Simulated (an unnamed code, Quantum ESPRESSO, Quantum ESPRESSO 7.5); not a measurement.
# Work function of Cr(110), 5 layers, one monolayer of F on longbridge sites

Aim: the work function of each face of Cr(110), 5 layers, one monolayer of F on longbridge sites, and how it moves with functional, pseudopotentials and boundary condition.

Program: Quantum ESPRESSO 7.5. Level of theory: plane-wave DFT, PBE, GBRV ultrasoft pseudopotentials (geometry and cross-check by the unnamed code with PAW datasets; geometry under PBE). Results are calculated unless marked as measured.

## Step 1: The structure

The cell holds 6 atoms: 5 Cr and 1 F. Cell: a = 2.494 Å, b = 2.494 Å, c = 27.146 Å, α = 90.0°, β = 90.0°, γ = 70.5°. It derives from Cr. Vacuum lies along c.

This run has no spin polarisation although its electron count is odd. A spin-polarised state was not tried and may lie lower.

## Step 2: Relaxation with the unnamed code

A relaxation in the unnamed code fixes the structure of this slab for the runs on it.

Contents of input.yaml:

```yaml
crystal:
  lattice:
    - [2.0364675298, -1.44, 0.0]
    - [2.0364675298, 1.44, 0.0]
    - [0.0, 0.0, 27.1458701193]
  atoms:
    - { symbol: Cr, position: [0.0, 0.0, 0.3057555335] }
    - { symbol: Cr, position: [0.5, 0.5, 0.3807749571] }
    - { symbol: Cr, position: [0.0, 0.0, 0.4557943807] }
    - { symbol: Cr, position: [0.5, 0.5, 0.5308138043] }
    - { symbol: Cr, position: [0.0, 0.0, 0.6058332279] }
    - { symbol: F, position: [0.5, 0.5, 0.6548153237] }
kpoints:
  mp_grid: { grid: [12, 12, 1] }
hamiltonian:
  xc: pbe
scf:
  occupations: { method: fermi_dirac, width: 0.1 }
  convergence: { dr2_threshold: 1.0e-08 }
efield:
  axis: 3
  dipole_correction: true
  ramp_position: 0.97
  ramp_width: 0.04
relax:
  f_tol: 0.01
  constraints: [{ sites: [0, 1, 2] }]
output:
  write_potential: true
  write_density: true
  volumetric_format: npy
```

The run is started by

```
$ dft run input.yaml --threads 4 --pin off --max-ram 8192MiB --backend cpu --events-out ev --progress --plain --runs-dir out
```

Numbers of over 12 decimals in the logs are rounded to 6 here.

What it wrote:

```text
Engine: dft, aarch64-unknown-linux-gnu
Pseudopotentials: kind: paw
Pseudopotential: Cr, paw, valence charge 14, recommended cutoff 420 eV (normal), Cr.paw
Pseudopotential: F, paw, valence charge 7, recommended cutoff 420 eV (normal), F.paw
Functional definition: PBE
  parameter kappa = 0.804
  parameter beta = 0.066725
  exchange = pbe_x(kappa = kappa, mu = beta*pi^2/3)
  correlation = pbe_c(beta = beta)
Crystal: 6 atoms, lattice volume = 159.211 Å³
Basis set: ecut = 420 eV, 3101 PW (Γ), exchange–correlation on 36×36×384 points (8 copies of the dense FFT grid, shifted against one another)
Bands: 47, of which v1, the nominal top of the filled ones, is band 39 counted from 1 (38 counted from 0)
Symmetry: 4 space group operations
Space group: Cmm2 (ITA 35), of the structure as read, at distance tolerance 5.4e-5 Å
k-points: 43 of 144
Non-local potential: Cr, projectors of the file, l = 0: 3, l = 1: 2, l = 2: 3, l = 3: 1
Non-local potential: F, projectors of the file, l = 0: 2, l = 1: 2, l = 2: 1
PAW form: soft (Blöchl's): semilocal exchange-correlation on the pseudo side does not see the compensation charge
PAW one-centre angular grid: Cr, 590 points (default); XC on 64 Gauss nodes
PAW one-centre angular grid: F, 110 points (default); XC on 64 Gauss nodes
Initial density: superposition of atomic densities (neutral atoms: chi_scale 0, normalization atom), corrected by the library's trained network
Initial wavefunctions: pseudopotential atomic-orbital guess
Functional: x = pbe(κ = 0.804, μ = 0.219515), c = pbe(β = 0.066725)
SCF iter   1: F=—  HF=-17695.318761 eV  |F-HF|=—  |Δ(HF+E_count)|=         —  Δρ=3.22e-2  dr2=1.02e1  ethr=1.77e-3  p=-0.023 e·Å  D=-2.67e-2 V/Å  ΔV_dip=0.72 eV  dr2_dipole=1.14e-1  V_vac-E_F(+/−)=5.02/4.29 eV  ⟨swp⟩=8.0  Hψ=8588  notcnv=0
efield: sawtooth ramp at fractional position 0.9700 (set: `efield.ramp_position`, or a place that a band, a saddle search or an elastic batch's reference lends), width 0.0400; the density the first Hamiltonian is built on has a dipole p = -0.023 e·Å; the dipole correction subtracts the counter field D = -2.67e-2 V/Å, which shifts the + side's vacuum level by +0.72 eV against the − side's; the planar-averaged density in the ramp window peaks in size at 2.3e-5 e/Å³
preconditioner: auto → LDOS  [metal: Δε(μ)=0.024 eV  Ē_g=5.184 eV  σ=0.100 eV  W_gap=0.06  n_scr=20 (ndim 8)  ℏωp=17.9 eV  f_vac=0.548  D(μ)=6.66/eV (n_scr^D=42)  β→1.0]
SCF iter   2: F=—  HF=-17695.166713 eV  |F-HF|=—  |Δ(HF+E_count)|=   1.52e-1  Δρ=1.34e-2  dr2=7.12e-1  ethr=1.77e-3  p=-0.026 e·Å  D=-3.01e-2 V/Å  ΔV_dip=0.82 eV  dr2_dipole=2.90e-2  V_vac-E_F(+/−)=5.61/4.79 eV  ⟨swp⟩=8.9  Hψ=13960  notcnv=0  defer=12
automatic band count: the SCF goes on with 55 bands, as 47 were too few: the levels above may hold too much charge
SCF iter   3: F=—  HF=-17695.137099 eV  |F-HF|=—  |Δ(HF+E_count)|=   2.96e-2  Δρ=4.44e-3  dr2=5.42e-2  ethr=9.24e-4  p=-0.028 e·Å  D=-3.16e-2 V/Å  ΔV_dip=0.86 eV  dr2_dipole=9.83e-3  V_vac-E_F(+/−)=5.63/4.77 eV  ⟨swp⟩=2.0  Hψ=3329  notcnv=0  defer=24
SCF iter   4: F=—  HF=-17695.134397 eV  |F-HF|=—  |Δ(HF+E_count)|=   2.70e-3  Δρ=1.10e-3  dr2=3.53e-3  ethr=7.05e-5  p=-0.028 e·Å  D=-3.15e-2 V/Å  ΔV_dip=0.86 eV  dr2_dipole=6.44e-5  V_vac-E_F(+/−)=5.67/4.82 eV  ⟨swp⟩=2.1  Hψ=3576  notcnv=0  defer=24
SCF iter   5: F=—  HF=-17695.134362 eV  |F-HF|=—  |Δ(HF+E_count)|=   3.52e-5  Δρ=6.23e-4  dr2=1.82e-3  ethr=4.58e-6  p=-0.028 e·Å  D=-3.21e-2 V/Å  ΔV_dip=0.87 eV  dr2_dipole=2.78e-4  V_vac-E_F(+/−)=5.71/4.84 eV  ⟨swp⟩=2.0  Hψ=3140  notcnv=0  defer=24
SCF iter   6: F=—  HF=-17695.134365 eV  |F-HF|=—  |Δ(HF+E_count)|=   3.15e-6  Δρ=5.70e-4  dr2=1.30e-3  ethr=2.36e-6  p=-0.028 e·Å  D=-3.21e-2 V/Å  ΔV_dip=0.87 eV  dr2_dipole=2.81e-4  V_vac-E_F(+/−)=5.73/4.86 eV  ⟨swp⟩=2.0  Hψ=2836  notcnv=0  defer=24
SCF iter   7: F=—  HF=-17695.134319 eV  |F-HF|=—  |Δ(HF+E_count)|=   4.65e-5  Δρ=1.83e-4  dr2=6.74e-5  ethr=1.68e-6  p=-0.028 e·Å  D=-3.23e-2 V/Å  ΔV_dip=0.88 eV  dr2_dipole=2.22e-6  V_vac-E_F(+/−)=5.75/4.87 eV  ⟨swp⟩=2.0  Hψ=2753  notcnv=0  defer=24
SCF iter   8: F=—  HF=-17695.134265 eV  |F-HF|=—  |Δ(HF+E_count)|=   5.42e-5  Δρ=4.50e-5  dr2=5.65e-6  ethr=8.76e-8  p=-0.028 e·Å  D=-3.23e-2 V/Å  ΔV_dip=0.88 eV  dr2_dipole=1.58e-6  V_vac-E_F(+/−)=5.75/4.88 eV  ⟨swp⟩=3.0  Hψ=3641  notcnv=0  defer=24
SCF iter   9: F=—  HF=-17695.134270 eV  |F-HF|=—  |Δ(HF+E_count)|=   5.16e-6  Δρ=1.17e-5  dr2=3.23e-7  ethr=7.33e-9  p=-0.028 e·Å  D=-3.23e-2 V/Å  ΔV_dip=0.88 eV  dr2_dipole=1.77e-9  V_vac-E_F(+/−)=5.75/4.88 eV  ⟨swp⟩=2.0  Hψ=2886  notcnv=0  defer=24
SCF iter  10: F=—  HF=-17695.134271 eV  |F-HF|=—  |Δ(HF+E_count)|=   1.03e-6  Δρ=4.49e-6  dr2=6.31e-8  ethr=4.20e-10  p=-0.028 e·Å  D=-3.23e-2 V/Å  ΔV_dip=0.88 eV  dr2_dipole=4.02e-11  V_vac-E_F(+/−)=5.75/4.88 eV  ⟨swp⟩=2.2  Hψ=3266  notcnv=0  defer=24
SCF iter  11: F=—  HF=-17695.134271 eV  |F-HF|=—  |Δ(HF+E_count)|=   8.73e-8  Δρ=2.47e-6  dr2=2.21e-8  ethr=8.20e-11  p=-0.028 e·Å  D=-3.23e-2 V/Å  ΔV_dip=0.88 eV  dr2_dipole=7.41e-9  V_vac-E_F(+/−)=5.75/4.88 eV  ⟨swp⟩=2.6  Hψ=4029  notcnv=0  defer=24
SCF iter  12: F=-17695.134271 eV  HF=-17695.134271 eV  |F-HF|=7.19e-9  |Δ(HF+E_count)|=   3.29e-9  Δρ=1.03e-6  dr2=6.83e-9  ethr=1.30e-11  p=-0.028 e·Å  D=-3.23e-2 V/Å  ΔV_dip=0.88 eV  dr2_dipole=3.03e-9  V_vac-E_F(+/−)=5.75/4.88 eV  ⟨swp⟩=9.4  Hψ=13336  notcnv=0
SCF 1 converged in 12 iterations: F = -17695.134271 eV  dr2 = 6.83e-9
  greatest PAW one-centre occupation: 1.000 electrons in one spin orbital (limit 2), on the Cr atom at site 1 (counted from 0), in its partial waves of l = 0
relax step   1: F+E_penalty+E_count = -17695.13427095 eV  Δ(F+E_penalty+E_count) = +0.000e0 eV  max|allowed force component| = 1.203e0 eV/Å  Δτ_max = 0.0000 Å  (12 SCF iters, accepted)
Bands: 55, of which v1, the nominal top of the filled ones, is band 39 counted from 1 (38 counted from 0)
Initial density: handed on by an earlier stage of this run
Initial wavefunctions: those handed on with the density
iter 1 solved again at ethr=4.83e-4 eV; its pass at ethr=3.10e-3 eV (dr2=3.72e-1 eV) is discarded
SCF iter   1: F=—  HF=-17695.188638 eV  |F-HF|=—  |Δ(HF+E_count)|=         —  Δρ=1.00e-2  dr2=3.70e-1  ethr=4.83e-4  p=-0.028 e·Å  D=-3.23e-2 V/Å  ΔV_dip=0.88 eV  dr2_dipole=7.12e-3  V_vac-E_F(+/−)=5.76/4.88 eV  ⟨swp⟩=1.5  Hψ=7742  notcnv=0  defer=19
[...]
SCF iter   6: F=—  HF=-17695.180586 eV  |F-HF|=—  |Δ(HF+E_count)|=   3.39e-6  Δρ=1.48e-4  dr2=1.23e-4  ethr=4.35e-7  p=-0.048 e·Å  D=-5.47e-2 V/Å  ΔV_dip=1.49 eV  dr2_dipole=3.29e-5  V_vac-E_F(+/−)=6.36/4.87 eV  ⟨swp⟩=1.7  Hψ=2833  notcnv=0  defer=22
SCF iter   7: F=—  HF=-17695.180577 eV  |F-HF|=—  |Δ(HF+E_count)|=   8.94e-6  Δρ=5.51e-5  dr2=2.28e-5  ethr=1.60e-7  p=-0.048 e·Å  D=-5.49e-2 V/Å  ΔV_dip=1.49 eV  dr2_dipole=9.10e-6  V_vac-E_F(+/−)=6.37/4.87 eV  ⟨swp⟩=1.5  Hψ=2574  notcnv=0  defer=22
SCF iter   8: F=—  HF=-17695.180502 eV  |F-HF|=—  |Δ(HF+E_count)|=   7.50e-5  Δρ=1.32e-5  dr2=2.68e-7  ethr=2.96e-8  p=-0.048 e·Å  D=-5.49e-2 V/Å  ΔV_dip=1.49 eV  dr2_dipole=1.72e-9  V_vac-E_F(+/−)=6.36/4.88 eV  ⟨swp⟩=1.9  Hψ=2986  notcnv=0  defer=22
SCF iter   9: F=—  HF=-17695.180493 eV  |F-HF|=—  |Δ(HF+E_count)|=   8.81e-6  Δρ=4.19e-6  dr2=2.93e-8  ethr=3.48e-10  p=-0.048 e·Å  D=-5.49e-2 V/Å  ΔV_dip=1.49 eV  dr2_dipole=3.62e-9  V_vac-E_F(+/−)=6.36/4.88 eV  ⟨swp⟩=2.7  Hψ=3875  notcnv=0  defer=22
SCF iter  10: F=—  HF=-17695.180493 eV  |F-HF|=—  |Δ(HF+E_count)|=   3.79e-8  Δρ=2.04e-6  dr2=1.71e-8  ethr=1.30e-11  p=-0.048 e·Å  D=-5.49e-2 V/Å  ΔV_dip=1.49 eV  dr2_dipole=3.24e-9  V_vac-E_F(+/−)=6.36/4.88 eV  ⟨swp⟩=10.7  Hψ=15227  notcnv=0
SCF iter  11: F=-17695.180493 eV  HF=-17695.180493 eV  |F-HF|=7.32e-9  |Δ(HF+E_count)|=   1.01e-8  Δρ=4.83e-7  dr2=9.02e-10  ethr=1.30e-11  p=-0.048 e·Å  D=-5.49e-2 V/Å  ΔV_dip=1.49 eV  dr2_dipole=1.96e-10  V_vac-E_F(+/−)=6.36/4.88 eV  ⟨swp⟩=8.8  Hψ=12165  notcnv=0
SCF 3 converged in 11 iterations: F = -17695.180493 eV  dr2 = 9.02e-10
relax step   3: F+E_penalty+E_count = -17695.18049349 eV  Δ(F+E_penalty+E_count) = -9.455e-3 eV  max|allowed force component| = 1.575e-2 eV/Å  Δτ_max = 0.0391 Å  (11 SCF iters, accepted)
SCF iter   1: F=—  HF=-17695.180597 eV  |F-HF|=—  |Δ(HF+E_count)|=         —  Δρ=3.01e-4  dr2=9.39e-4  ethr=2.61e-6  p=-0.048 e·Å  D=-5.49e-2 V/Å  ΔV_dip=1.49 eV  dr2_dipole=2.79e-4  V_vac-E_F(+/−)=6.37/4.88 eV  ⟨swp⟩=2.0  Hψ=3406  notcnv=0  defer=22
efield: sawtooth ramp at fractional position 0.9700 (set: `efield.ramp_position`, or a place that a band, a saddle search or an elastic batch's reference lends), width 0.0400; the density the first Hamiltonian is built on has a dipole p = -0.048 e·Å; the dipole correction subtracts the counter field D = -5.49e-2 V/Å, which shifts the + side's vacuum level by +1.49 eV against the − side's; the planar-averaged density in the ramp window peaks in size at 9.0e-6 e/Å³
preconditioner: auto → LDOS  [metal: Δε(μ)=0.023 eV  Ē_g=6.420 eV  σ=0.100 eV  W_gap=0.06  n_scr=20 (ndim 8)  ℏωp=17.9 eV  f_vac=0.549  D(μ)=6.20/eV (n_scr^D=22)  β→1.0]
SCF iter   2: F=—  HF=-17695.180583 eV  |F-HF|=—  |Δ(HF+E_count)|=   1.40e-5  Δρ=9.65e-5  dr2=3.96e-5  ethr=1.22e-6  p=-0.049 e·Å  D=-5.52e-2 V/Å  ΔV_dip=1.50 eV  dr2_dipole=7.15e-6  V_vac-E_F(+/−)=6.37/4.88 eV  ⟨swp⟩=1.1  Hψ=2757  notcnv=0  defer=22
SCF iter   3: F=—  HF=-17695.180510 eV  |F-HF|=—  |Δ(HF+E_count)|=   7.37e-5  Δρ=7.51e-5  dr2=1.52e-5  ethr=5.14e-8  p=-0.048 e·Å  D=-5.50e-2 V/Å  ΔV_dip=1.49 eV  dr2_dipole=6.46e-7  V_vac-E_F(+/−)=6.37/4.88 eV  ⟨swp⟩=2.0  Hψ=3180  notcnv=0  defer=22
SCF iter   4: F=—  HF=-17695.180512 eV  |F-HF|=—  |Δ(HF+E_count)|=   2.35e-6  Δρ=1.90e-5  dr2=8.32e-7  ethr=1.97e-8  p=-0.048 e·Å  D=-5.51e-2 V/Å  ΔV_dip=1.50 eV  dr2_dipole=3.79e-8  V_vac-E_F(+/−)=6.37/4.88 eV  ⟨swp⟩=2.0  Hψ=3197  notcnv=0  defer=22
SCF iter   5: F=—  HF=-17695.180508 eV  |F-HF|=—  |Δ(HF+E_count)|=   4.16e-6  Δρ=2.65e-6  dr2=2.15e-8  ethr=1.08e-9  p=-0.048 e·Å  D=-5.51e-2 V/Å  ΔV_dip=1.50 eV  dr2_dipole=8.10e-10  V_vac-E_F(+/−)=6.37/4.88 eV  ⟨swp⟩=3.0  Hψ=3891  notcnv=0  defer=22
SCF iter   6: F=-17695.180508 eV  HF=-17695.180508 eV  |F-HF|=3.82e-8  |Δ(HF+E_count)|=   8.55e-8  Δρ=2.01e-6  dr2=9.64e-9  ethr=1.30e-11  p=-0.048 e·Å  D=-5.51e-2 V/Å  ΔV_dip=1.50 eV  dr2_dipole=2.75e-10  V_vac-E_F(+/−)=6.37/4.88 eV  ⟨swp⟩=10.7  Hψ=15146  notcnv=0
SCF 4 converged in 6 iterations: F = -17695.180508 eV  dr2 = 9.64e-9
relax step   4: F+E_penalty+E_count = -17695.18050800 eV  Δ(F+E_penalty+E_count) = -1.450e-5 eV  max|allowed force component| = 2.420e-3 eV/Å  Δτ_max = 0.0015 Å  (6 SCF iters, accepted)
NSCF: frozen V_eff on 43 k-points
the band table was solved once a step of the walk had ended and its energy, with any forces and stress, was formed, with the checks that follow a solve (12168 applications of the Hamiltonian). They found nothing against the state; the energy, forces and stress were not computed again (output.eigenvalues in the input reference)
WARN: The output density's exchange-correlation potential varies sharply where the density is thin. Do not read a vacuum level from v_tot or v_xc, or from such a field of the output density. On a cell that repeats whose density bears no net charge and no dipole along the vacuum's axis use v_es (v_loc + v_h of the components); under efield.dipole_correction with no amplitude use v_es + v_field, which holds any externa [...]
SCF converged after 6 iterations
Free energy (F): -17695.180508 eV
Harris-Foulkes:  -17695.180508 eV  (|F-HF|=3.82e-8)
Internal energy: -17694.975079 eV  (E = F + TS)
E sigma→0 (E₀):  -17695.077794 eV
Entropy (-TS):   -0.205429 eV (-34.238 meV/atom)
Fermi energy:    4.148085 eV
Dipole field:    D = -0.055132 V/Å  (p = -0.048508 e·Å, saw-weighted, corrected)
Work function:   Φ+ = 6.3717 eV   Φ− = 4.8751 eV
Levels:          The Fermi level and band energies are counted from a zero that moves with the ramp; work functions are not
--- Per-component energies (eV) ---
  E_band       = -1845.179878
  E_kinetic    = 1918.777462
  E_local      = -154769.410389  (includes V_loc(G=0)·N_el)
  E_nonlocal   = 467.558781
  E_hartree    = 76396.966288
  E_xc         = -777.184309
  E_vxc        = -991.826963  (∫ρ·V_xc dr)
  E_paw        = -6174.698882  (= ΣΔE_a)
  E_vpaw       = -1262.250758  (= ΣTr[D̂ρ^β])
  E_aug_tail   = 0.003941  (compensation charges beyond the density's cutoff)
  E_efield     = 0.001337  (sawtooth field / dipole correction)
  E_vefield    = -1.977468  (∫n·V_field dr)
  E_ewald      = 65243.010692
  E_smearing   = -0.205429  (= −TS)
  E_closure    = -0.000000  (closes the sum)
  Σ components = -17695.180508   (vs F -17695.180508, Δ=0.00e0)
--- Forces (eV/Å), atoms counted from 1 ---
  atom   1  Cr     0.00000000     0.00000000     0.71217607
  atom   2  Cr     0.00000000     0.00000000    -0.45681453
  atom   3  Cr     0.00000000     0.00000000    -0.25640655
  atom   4  Cr     0.00000000     0.00000000     0.00242009
  atom   5  Cr     0.00000000     0.00000000    -0.00088065
  atom   6  F      0.00000000     0.00000000    -0.00051751
  max |Σ_I F_I| component: 2.31e-5 eV/Å
--- Band table (eV; the first three rows and the last of 43) ---
  k-point 0: bands = [... 35 lower, 3.1772, 3.2464, 3.4070, 3.5647, 4.1114, 4.4836, 4.7595, 4.9012, ... 12 higher]
  k-point 1: bands = [... 35 lower, 3.1411, 3.2707, 3.3262, 3.5879, 4.1020, 4.3200, 4.5358, 4.7921, ... 12 higher]
  k-point 2: bands = [... 35 lower, 2.9056, 3.0128, 3.4264, 3.6826, 3.9538, 4.4437, 4.5877, 4.7413, ... 12 higher]
  k-point 42: bands = [... 35 lower, 4.0031, 4.3382, 4.7281, 4.8980, 5.0397, 5.2599, 5.4385, 6.1228, ... 12 higher]
--- Relaxed structure (4 steps of the walk, 4 accepted, 0 SCFs on fresh bases) ---
  F+E_penalty+E_count = -17695.18050800 eV   max|allowed force component| = 2.420e-3 eV/Å
  atoms:
    - { symbol: Cr, position: [0.0, 0.0, 0.3057555335] }
    - { symbol: Cr, position: [0.500000, 0.500000, 0.3807749571] }
    - { symbol: Cr, position: [0.0, 0.0, 0.4557943807] }
    - { symbol: Cr, position: [0.500000, 0.500000, 0.529093] }
    - { symbol: Cr, position: [0.0, 0.0, 0.602220] }
    - { symbol: F, position: [0.500000, 0.500000, 0.653713] }
```

Wall time 47 s (4 threads of Arm Neoverse V1, shared host); peak memory 0.65 GiB; 3.1 min of CPU time.

Relaxation path:

```
step  energy less that of the first step (eV)  largest force component (eV/Å)
   1                                   0.0000                          1.2029
   2                                  -0.0368                          0.5663
   3                                  -0.0462                          0.0157
   4                                  -0.0462                          0.0024
```

Forces are held to the 4 operations that the run works with; a distortion that breaks them can't arise in this run.

The atoms that moved most (Å):

```csv
atom,dx,dy,dz,length
Cr5,0.000,0.000,-0.098,0.098
Cr4,0.000,0.000,-0.047,0.047
F6,0.000,0.000,-0.030,0.030
```

Final coordinates:

```xyz
6
Lattice="2.0365 -1.4400 0.0000 2.0365 1.4400 0.0000 0.0000 0.0000 27.1459" Properties=species:S:1:pos:R:3
Cr    0.0000    0.0000    8.3000
Cr    2.0365    0.0000   10.3365
Cr    0.0000    0.0000   12.3729
Cr    2.0365    0.0000   14.3627
Cr    0.0000    0.0000   16.3478
F     2.0365    0.0000   17.7456
```

The relaxation lowers the energy by 8 meV an atom. Held were the atoms numbered 1, 2 and 3; the forces quoted are those on the free ones.

Read from the output:

* free energy: -17695.1805 eV
* energy at zero smearing: -17695.0778 eV
* smearing term TS: 0.2054 eV
* Fermi energy: 4.148 eV
* symmetry operations: 4
* work function of the upper face: 6.372 eV
* work function of the lower face: 4.875 eV
* dipole along the normal: -0.04851 e·Å

(Continued in part 2 of 9.)

[Logs are printed without paths, hosts, clocks, repeated set-up lines and the standing remarks that a program may print on its own settings, such as how far it seeks lower states.]

[Hosts, paths, dates, database ids (printed as entryN), source tags and the programs' standing remarks are cut or masked in the printed files.]

[Maps of the electrostatic potential energy from the unnamed code leave out the sawtooth potential of an applied field or a dipole correction, so their vacuum need not be flat; planar profiles and work functions include it.]
